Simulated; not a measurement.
## The stack of 1T-SnS2 under 1T-PbBr2, shifted by two thirds of the diagonal under a gate

How does the stack of 1T-SnS2 under 1T-PbBr2, shifted by two thirds of the diagonal take up charge from its gate?

Method: plane-wave DFT, r2SCAN-D4, built-in PAW.

**1. Starting point**

The cell holds 6 atoms: 2 S, 1 Sn, 2 Br and 1 Pb. Cell: a = 3.662 Å, b = 3.662 Å, c = 47.024 Å, α = 90.0°, β = 90.0°, γ = 120.0°. Regions: layer 1: 1T-SnS2, 3 atoms (2 S and 1 Sn); layer 2: 1T-PbBr2, 3 atoms (2 Br and 1 Pb). Vacuum lies along c.

**2. Relaxation**

The starting cell is a guess, so the in-plane lattice and the atoms are relaxed first, with the slab cut off from its images along the normal.

input.yaml

```yaml
crystal:
  lattice:
    - [3.662421, 0.0, 0.0]
    - [-1.8312105, 3.1717496254, 0.0]
    - [0.0, 0.0, 47.024264777]
  atoms:
    - { symbol: S, position: [0.6666666667, 0.3333333333, 0.4146795297] }
    - { symbol: Sn, position: [0.0, 0.0, 0.433979851] }
    - { symbol: S, position: [0.3333333333, 0.6666666667, 0.4532801723] }
    - { symbol: Br, position: [0.3333333333, 0.6666666667, 0.5192035847] }
    - { symbol: Pb, position: [0.6666666667, 0.3333333333, 0.5522620276] }
    - { symbol: Br, position: [0.0, 0.0, 0.5853204703] }
  periodic: [true, true, false]
kpoints:
  mp_grid: { grid: [12, 12, 1] }
hamiltonian:
  xc: r2scan
  dispersion: d4
scf:
  occupations: { method: fermi_dirac, width: 0.05 }
  convergence: { dr2_threshold: 1.0e-09 }
relax:
  f_tol: 0.004
  max_steps: 90
  cell: {}
output:
  write_potential: true
  write_density: true
  volumetric_format: npy
```

Launch:

```
$ dft run input.yaml --threads 8 --pin off --max-ram 12288MiB --backend cpu --events-out ev --progress --plain --runs-dir out
```

Numbers of over 12 decimals in the logs are rounded to 6 here.

Output:

```text
Warning: relax.cell: scf.convergence.dr2_threshold = 1e-9 eV is looser than the 1.84686917784e-10 eV advised for a relaxation that steers and ends on the stress (1e-10 eV for each atom of the cell: 6, times the square of relax.cell.stress_2d_tol = 0.05 N/m over 18.0 Å (the atoms' height at the walk's start and 5 Å past either face), 2.774e-2 GPa, over a crystal's default 0.05). What an SCF threshold leaves in a stress goes as its square root, and in the free energy as the threshold itself, and one threshold admits the most on a small cell: [figures from the program's tests cut] Set scf.convergence.dr2_threshold to 1.84686917784e-10 eV or tighter. [rest of the remark cut]
Engine: dft, aarch64-unknown-linux-gnu
Pseudopotentials: kind: paw
Pseudopotential: S, paw, valence charge 6, recommended cutoff 500 eV (meta_gga), S.paw
Pseudopotential: Sn, paw, valence charge 14, recommended cutoff 500 eV (meta_gga), Sn.paw
Pseudopotential: Br, paw, valence charge 7, recommended cutoff 500 eV (meta_gga), Br.paw
Pseudopotential: Pb, paw, valence charge 14, recommended cutoff 500 eV (meta_gga), Pb.paw
Functional definition: r2SCAN
  parameter k0 = 0.174
  parameter k1 = 0.065
  parameter a1 = 4.9479
  exchange = r2scan_x(k0 = k0, k1 = k1, a1 = a1)
  correlation = r2scan_c
Crystal: 6 atoms, lattice volume = 546.247 Å³
Basis set: ecut = 500 eV, 14007 PW (Γ), exchange–correlation on 108×108×1440 points (64 copies of the dense FFT grid, shifted against one another)
Bands: 33, of which v1, the nominal top of the filled ones, is band 27 counted from 1 (26 counted from 0)
Symmetry: 6 space group operations
Space group: P3m1 (ITA 156), of the structure as read, at distance tolerance 8.2e-5 Å
k-points: 19 of 144 (time reversal used)
Non-local potential: S, projectors of the file, l = 0: 2, l = 1: 2, l = 2: 2
Non-local potential: Sn, projectors of the file, l = 0: 2, l = 1: 2, l = 2: 2, l = 3: 2
Non-local potential: Br, projectors of the file, l = 0: 2, l = 1: 2, l = 2: 2
Non-local potential: Pb, projectors of the file, l = 0: 2, l = 1: 2, l = 2: 2, l = 3: 2
PAW form: soft (Blöchl's): semilocal exchange-correlation on the pseudo side does not see the compensation charge
PAW frozen core: S, regenerated for the run's functional (the file was generated under x = pbe(κ = 0.804, μ = 0.219515), c = pbe(β = 0.066725))
PAW frozen core: Sn, regenerated for the run's functional (the file was generated under x = pbe(κ = 0.804, μ = 0.219515), c = pbe(β = 0.066725))
PAW frozen core: Br, regenerated for the run's functional (the file was generated under x = pbe(κ = 0.804, μ = 0.219515), c = pbe(β = 0.066725))
PAW frozen core: Pb, regenerated for the run's functional (the file was generated under x = pbe(κ = 0.804, μ = 0.219515), c = pbe(β = 0.066725))
PAW one-centre angular grid: S, 302 points (default); XC on 160 Gauss nodes
PAW one-centre angular grid: Sn, 590 points (default); XC on 249 of its mesh's 2787 points in the sphere
PAW one-centre angular grid: Br, 302 points (default); XC on 160 Gauss nodes
PAW one-centre angular grid: Pb, 590 points (default); XC on 160 Gauss nodes
Initial density: superposition of atomic densities (neutral atoms: chi_scale 0, normalization atom), corrected by the library's trained network
Initial wavefunctions: pseudopotential atomic-orbital guess
Functional: x = r2scan, c = r2scan; τ floored in thin density (d = 2e-4 eV/Å³)
SCF iter   1: F=—  HF=-25354.387275 eV  |F-HF|=—  |Δ(HF+E_count)|=         —  Δρ=3.19e-3  dr2=4.95e-2  dr2_τ=8.23e-2  ethr=1.77e-3  ⟨swp⟩=21.2  Hψ=5987  notcnv=0
preconditioner: auto → Resta (q_TF=auto, 1.855 Å⁻¹)  ε∞=1.6  [insulator: Δε(μ)=1.595 eV  Ē_g=13.949 eV  σ=0.050 eV  W_gap=1.00  n_scr=26 (ndim 8)  ℏωp=10.5 eV  f_vac=0.747  D(μ)=0.00/eV (n_scr^D=0)  ε∞_Penn≈1.6  vacuum switching on, ρ_ref=1.4e-2 e/Å³]
SCF iter   2: F=—  HF=-25354.537476 eV  |F-HF|=—  |Δ(HF+E_count)|=   1.50e-1  Δρ=1.62e-3  dr2=1.17e-2  dr2_τ=3.49e-4  ethr=9.17e-5  ⟨swp⟩=4.4  Hψ=2000  notcnv=0  defer=30
SCF iter   3: F=—  HF=-25354.539102 eV  |F-HF|=—  |Δ(HF+E_count)|=   1.63e-3  Δρ=5.53e-4  dr2=1.94e-3  dr2_τ=8.36e-5  ethr=2.16e-5  ⟨swp⟩=3.4  Hψ=1405  notcnv=0  defer=29
SCF iter   4: F=—  HF=-25354.539564 eV  |F-HF|=—  |Δ(HF+E_count)|=   4.62e-4  Δρ=2.16e-4  dr2=1.34e-3  dr2_τ=1.94e-5  ethr=3.59e-6  ⟨swp⟩=3.8  Hψ=1520  notcnv=0  defer=29
SCF iter   5: F=—  HF=-25354.539446 eV  |F-HF|=—  |Δ(HF+E_count)|=   1.18e-4  Δρ=1.07e-4  dr2=3.11e-4  dr2_τ=4.18e-6  ethr=2.48e-6  ⟨swp⟩=3.4  Hψ=1260  notcnv=0  defer=29
SCF iter   6: F=—  HF=-25354.539426 eV  |F-HF|=—  |Δ(HF+E_count)|=   2.02e-5  Δρ=4.73e-5  dr2=3.91e-5  dr2_τ=5.83e-7  ethr=5.76e-7  ⟨swp⟩=2.7  Hψ=996  notcnv=0  defer=29
SCF iter   7: F=—  HF=-25354.539434 eV  |F-HF|=—  |Δ(HF+E_count)|=   7.72e-6  Δρ=2.20e-5  dr2=3.09e-6  dr2_τ=1.07e-7  ethr=7.24e-8  ⟨swp⟩=3.4  Hψ=1304  notcnv=0  defer=29
SCF iter   8: F=—  HF=-25354.539466 eV  |F-HF|=—  |Δ(HF+E_count)|=   3.20e-5  Δρ=9.27e-6  dr2=4.07e-7  dr2_τ=1.24e-8  ethr=5.71e-9  ⟨swp⟩=3.5  Hψ=1381  notcnv=0  defer=29
SCF iter   9: F=—  HF=-25354.539467 eV  |F-HF|=—  |Δ(HF+E_count)|=   6.78e-7  Δρ=1.95e-6  dr2=2.18e-8  dr2_τ=1.69e-9  ethr=7.53e-10  ⟨swp⟩=3.6  Hψ=1491  notcnv=0  defer=29
SCF iter  10: F=—  HF=-25354.539467 eV  |F-HF|=—  |Δ(HF+E_count)|=   4.58e-8  Δρ=5.11e-7  dr2=1.61e-9  dr2_τ=9.56e-11  ethr=4.03e-11  ⟨swp⟩=3.7  Hψ=1525  notcnv=0  defer=29
SCF iter  11: F=-25354.539467 eV  HF=-25354.539467 eV  |F-HF|=1.96e-10  |Δ(HF+E_count)|=   5.93e-9  Δρ=1.44e-7  dr2=1.16e-10  dr2_τ=5.50e-12  ethr=1.85e-12  ⟨swp⟩=13.5  Hψ=5869  notcnv=0
SCF 1 converged in 11 iterations: F = -25354.539467 eV  dr2 = 1.16e-10
  greatest PAW one-centre occupation: 0.994 electrons in one spin orbital (limit 2), on the Sn atom at site 1 (counted from 0), in its partial waves of l = 2
relax step   1: F+E_penalty+E_count = -25354.53946655 eV  Δ(F+E_penalty+E_count) = +0.000e0 eV  max|allowed force component| = 6.856e0 eV/Å  Δτ_max = 0.0000 Å  P = +52.375 N/m  Ω = 546.247 Å³  fix = [c, alpha, beta]  reactions: c +0.000 N/m  (11 SCF iters, accepted)
Crystal: 6 atoms, lattice volume = 566.595 Å³
Basis set: ecut = 500 eV, 14307 PW (Γ), exchange–correlation on 108×108×1440 points (64 copies of the dense FFT grid, shifted against one another)
Initial density: handed on by an earlier stage of this run
Initial wavefunctions: those handed on with the density
iter 1 solved again at ethr=6.73e-4 eV; its pass at ethr=3.10e-3 eV (dr2=3.63e-1 eV) is discarded
[...]
relax step   6: F+E_penalty+E_count = -25361.19071803 eV  Δ(F+E_penalty+E_count) = -2.024e-1 eV  max|allowed force component| = 3.318e-1 eV/Å  Δτ_max = 0.1943 Å  P = +0.164 N/m  Ω = 608.170 Å³  energy of the carried Pulay correction = -2.398e-3 eV  fix = [c, alpha, beta]  reactions: c +0.000 N/m  (12 SCF iters, accepted)
relax step   7: F+E_penalty+E_count = -25361.28070379 eV  Δ(F+E_penalty+E_count) = -8.999e-2 eV  max|allowed force component| = 8.186e-2 eV/Å  Δτ_max = 0.2000 Å  P = +0.083 N/m  Ω = 607.291 Å³  energy of the carried Pulay correction = -2.365e-3 eV  fix = [c, alpha, beta]  reactions: c +0.000 N/m  (12 SCF iters, accepted)
relax step   8: F+E_penalty+E_count = -25361.29182825 eV  Δ(F+E_penalty+E_count) = -1.112e-2 eV  max|allowed force component| = 5.670e-2 eV/Å  Δτ_max = 0.1353 Å  P = -0.216 N/m  Ω = 606.725 Å³  energy of the carried Pulay correction = -2.345e-3 eV  fix = [c, alpha, beta]  reactions: c -0.000 N/m  (12 SCF iters, accepted)
relax step   9: F+E_penalty+E_count = -25361.29231426 eV  Δ(F+E_penalty+E_count) = -4.860e-4 eV  max|allowed force component| = 3.702e-3 eV/Å  Δτ_max = 0.0143 Å  P = -0.024 N/m  Ω = 605.616 Å³  energy of the carried Pulay correction = -2.304e-3 eV  fix = [c, alpha, beta]  reactions: c -0.000 N/m  (10 SCF iters, accepted)
relax step  10: F+E_penalty+E_count = -25361.29234465 eV  Δ(F+E_penalty+E_count) = -3.039e-5 eV  max|allowed force component| = 1.226e-3 eV/Å  Δτ_max = 0.0045 Å  P = -0.003 N/m  Ω = 605.257 Å³  energy of the carried Pulay correction = -2.291e-3 eV  fix = [c, alpha, beta]  reactions: c -0.000 N/m  (10 SCF iters, accepted)
Basis set: ecut = 500 eV, 15189 PW (Γ), exchange–correlation on 120×120×1440 points (64 copies of the dense FFT grid, shifted against one another)
Initial wavefunctions: pseudopotential atomic-orbital guess (no wavefunctions were taken with the density)
iter 1 solved again at ethr=3.55e-7 eV; its pass at ethr=3.10e-3 eV (dr2=1.92e-4 eV) is discarded
SCF iter   1: F=—  HF=-25361.294629 eV  |F-HF|=—  |Δ(HF+E_count)|=         —  Δρ=4.03e-5  dr2=9.92e-7  dr2_τ=6.34e-6  ethr=3.55e-7  ⟨swp⟩=5.2  Hψ=7528  notcnv=0
preconditioner: auto → Resta (q_TF=auto, 1.824 Å⁻¹)  ε∞=1.7  [insulator: Δε(μ)=1.346 eV  Ē_g=12.277 eV  σ=0.050 eV  W_gap=1.00  n_scr=26 (ndim 8)  ℏωp=10.0 eV  f_vac=0.701  D(μ)=0.00/eV (n_scr^D=0)  ε∞_Penn≈1.7  vacuum switching on, ρ_ref=1.1e-2 e/Å³]
SCF iter   2: F=—  HF=-25361.294405 eV  |F-HF|=—  |Δ(HF+E_count)|=   2.24e-4  Δρ=2.04e-5  dr2=2.54e-7  dr2_τ=6.14e-7  ethr=1.84e-9  ⟨swp⟩=4.0  Hψ=1801  notcnv=0
SCF iter   3: F=—  HF=-25361.294413 eV  |F-HF|=—  |Δ(HF+E_count)|=   7.95e-6  Δρ=3.12e-6  dr2=8.00e-8  dr2_τ=9.98e-9  ethr=4.70e-10  ⟨swp⟩=2.9  Hψ=1223  notcnv=0
SCF iter   4: F=—  HF=-25361.294413 eV  |F-HF|=—  |Δ(HF+E_count)|=   4.37e-8  Δρ=1.02e-6  dr2=3.59e-9  dr2_τ=1.08e-9  ethr=1.48e-10  ⟨swp⟩=3.2  Hψ=1107  notcnv=0
SCF iter   5: F=—  HF=-25361.294413 eV  |F-HF|=—  |Δ(HF+E_count)|=   9.34e-9  Δρ=4.06e-7  dr2=5.99e-9  dr2_τ=1.10e-10  ethr=1.85e-12  ⟨swp⟩=17.5  Hψ=6127  notcnv=0
SCF iter   6: F=-25361.294413 eV  HF=-25361.294413 eV  |F-HF|=4.11e-10  |Δ(HF+E_count)|=  5.24e-10  Δρ=1.49e-7  dr2=2.03e-10  dr2_τ=1.95e-11  ethr=1.85e-12  ⟨swp⟩=8.5  Hψ=4397  notcnv=0
SCF 11 converged in 6 iterations: F = -25361.294413 eV  dr2 = 2.03e-10
relax step  11: F+E_penalty+E_count = -25361.29441291 eV  Δ(F+E_penalty+E_count) = -2.068e-3 eV  max|allowed force component| = 1.021e-3 eV/Å  Δτ_max = 0.0000 Å  P = -0.001 N/m  Ω = 605.257 Å³  fix = [c, alpha, beta]  reactions: c -0.000 N/m  stress off target by 1.05e-3 N/m on what of the cell is left free  SCF on the basis re-selected at this cell (its energy is not comparable with the rows above)  (6 SCF iters)
basis re-selected at this cell: Δ(F+E_penalty+E_count) = -2.068e-3 eV, ΔP = +0.002 N/m vs the last step (what re-selecting the basis moved, of the pressure what is left beyond the Pulay correction that the steps carried, after the strain that the cell walked since its last selection, with what the two solves' SCF thresholds leave and, on support functions, any second-order correction that the steps lacked; it is no measure of the basis error at this ecutwfc). The dense FFT grid was sized anew with the basis: this SCF ran on 30×30×360 points, the steps before it on 27×27×360, so part of this shift can come from that change (see relax.cell in the input reference). [rest of the remark cut]
WARN: The output density's exchange-correlation potential varies sharply where the density is thin. Do not read a vacuum level from v_tot or v_xc, or from such a field of the output density. On a cell that repeats whose density bears no net charge and no dipole along the vacuum's axis use v_es (v_loc + v_h of the components); under efield.dipole_correction with no amplitude use v_es + v_field, which holds any externa [...]
SCF converged after 6 iterations
Free energy (F): -25361.294413 eV
Harris-Foulkes:  -25361.294413 eV  (|F-HF|=4.11e-10)
Internal energy: -25361.294413 eV  (E = F + TS)
E sigma→0 (E₀):  -25361.294413 eV
Entropy (-TS):   -0.000000 eV (-0.000 meV/atom)
Fermi energy:    -6.065839 eV
--- Per-component energies (eV) ---
  E_band       = -931.044295
  E_kinetic    = 952.415685
  E_local      = -155049.919547  (includes V_loc(G=0)·N_el)
  E_nonlocal   = 516.704385
  E_hartree    = 77009.630033
  E_xc         = -1265.175746
  E_vxc        = -663.946399  (∫ρ·V_xc dr)
  E_paw        = -20355.707945  (= ΣΔE_a)
  E_vpaw       = -743.087654  (= ΣTr[D̂ρ^β])
  E_aug_tail   = 0.000020  (compensation charges beyond the density's cutoff)
  E_vtau       = 37.526359  (kinetic-family band-sum trace: ∫τ·v_τ [+ j·A + Jᵃ·Aᵃ] dr)
  E_ewald      = 72830.125049
  E_disp       = -0.531247  (pairwise vdW)
  E_core_change = 1.164901  (= ΣΔE_core)
  E_smearing   = -0.000000  (= −TS)
  E_closure    = 0.000000  (closes the sum)
  Σ components = -25361.294413   (vs F -25361.294413, Δ=0.00e0)
--- Forces (eV/Å), atoms counted from 1 ---
  atom   1  S      0.00000000    -0.00000000    -0.00004321
  atom   2  Sn    -0.00000000    -0.00000000    -0.00102201
  atom   3  S      0.00000000     0.00000000     0.00086734
  atom   4  Br     0.00000000     0.00000000    -0.00028699
  atom   5  Pb     0.00000000     0.00000000     0.00067163
  atom   6  Br    -0.00000000    -0.00000000    -0.00019561
  max |Σ_I F_I| component: 8.84e-6 eV/Å
--- 2D stress c σ (N/m, compression-positive) ---
       -0.001053       0.000000       0.000000
        0.000000      -0.001053      -0.000000
        0.000000      -0.000000      -0.000000
  P = ½ c Tr σ = -0.0011 N/m
--- Band table (eV; the first three rows and the last of 19) ---
  k-point 0: bands = [... 23 lower, -7.6623, -7.5732, -7.5732, -7.0210, -5.1499, -3.4553, -2.8964, -1.8338, ... 2 higher]
  k-point 1: bands = [... 23 lower, -7.6073, -7.5455, -7.5455, -6.8678, -4.8588, -3.1108, -2.6324, -1.8607, ... 2 higher]
  k-point 2: bands = [... 23 lower, -7.6829, -7.5007, -7.4550, -6.7889, -4.5386, -2.6450, -2.5280, -2.0233, ... 2 higher]
  k-point 18: bands = [... 23 lower, -8.7586, -7.5963, -7.5370, -7.4989, -4.2246, -3.4267, -3.4153, -1.1390, ... 2 higher]
  the weakly bound empty levels are not read free of the cell's end (no_gap_told)
--- Relaxed structure (10 steps of the walk, 10 accepted, 1 SCFs on fresh bases) ---
  F+E_penalty+E_count = -25361.29441291 eV   max|allowed force component| = 1.021e-3 eV/Å   (the final SCF, on the basis selected at the relaxed cell)
  cell:  # Å, volume = 605.2566 Å³
    - [3.855169, 0, 0]
    - [-1.927585, 3.338674, 0]
    - [0, 0, 47.024264777]
  atoms:
    - { symbol: S, position: [0.666667, 0.333333, 0.387430] }
    - { symbol: Sn, position: [-2.7817773395665494e-17, 0, 0.417080] }
    - { symbol: S, position: [0.333333, 0.666667, 0.446721] }
    - { symbol: Br, position: [0.333333, 0.666667, 0.526841] }
    - { symbol: Pb, position: [0.666667, 0.333333, 0.569168] }
    - { symbol: Br, position: [4.3067060046477924e-17, 0, 0.611485] }
```

Elapsed: 2.5 min, on 8 threads of Arm Neoverse V2, shared host; peak memory 2.7 GiB; 19 min of CPU time.

The steps of the relaxation:

```csv
step,energy less that of the first step (eV),largest force component (eV/Å),volume (Å³)
1,0.0000,6.8555,546.25
2,-3.8645,3.8963,566.60
3,-5.1641,2.1725,578.52
4,-5.9866,1.1314,592.37
5,-6.4489,0.4421,603.58
6,-6.6513,0.3318,608.17
7,-6.7412,0.0819,607.29
8,-6.7524,0.0567,606.72
9,-6.7528,0.0037,605.62
10,-6.7529,0.0012,605.26
11*,-6.7549,0.0010,605.26
```

Relaxation steps marked * repeat the geometry before them on a plane-wave basis chosen anew for their cell, so energy and pressure can jump there.

Forces are held to the 6 operations that the run works with; a distortion that breaks them can't arise in this run.

```
cell as run  before  after  change
      a (Å)   3.662  3.855  +5.3 %
      b (Å)   3.662  3.855  +5.3 %
```

The atoms that moved most (Å, along periodic axes as changes of fractional coordinates times the final cell, across vacuum about the mean position):

```csv
atom,dx,dy,dz,length
S1,0.000,0.000,-1.281,1.281
Br6,0.000,0.000,1.230,1.230
Pb5,0.000,0.000,0.795,0.795
Sn2,0.000,0.000,-0.795,0.795
Br4,0.000,0.000,0.359,0.359
S3,0.000,0.000,-0.308,0.308
```

Final coordinates:

```xyz
6
Lattice="3.8552 0.0000 0.0000 -1.9276 3.3387 0.0000 0.0000 0.0000 47.0243" Properties=species:S:1:pos:R:3
S     1.9276    1.1129   18.2186
Sn    0.0000    0.0000   19.6129
S     0.0000    2.2258   21.0067
Br    0.0000    2.2258   24.7743
Pb    1.9276    1.1129   26.7647
Br    0.0000    0.0000   28.7546
```

The lattice constant a goes from 3.662 to 3.855 Å.

[end of part 1 of 3]

[Logs are printed without paths, hosts, clocks, repeated set-up lines and the standing remarks that a program may print on its own settings, such as how far it seeks lower states.]

[Hosts, paths, dates, database ids (printed as entryN), source tags and the programs' standing remarks are cut or masked in the printed files.]

[Maps of the electrostatic potential energy from the program leave out the sawtooth potential of an applied field or a dipole correction, so their vacuum need not be flat; planar profiles and work functions include it.]
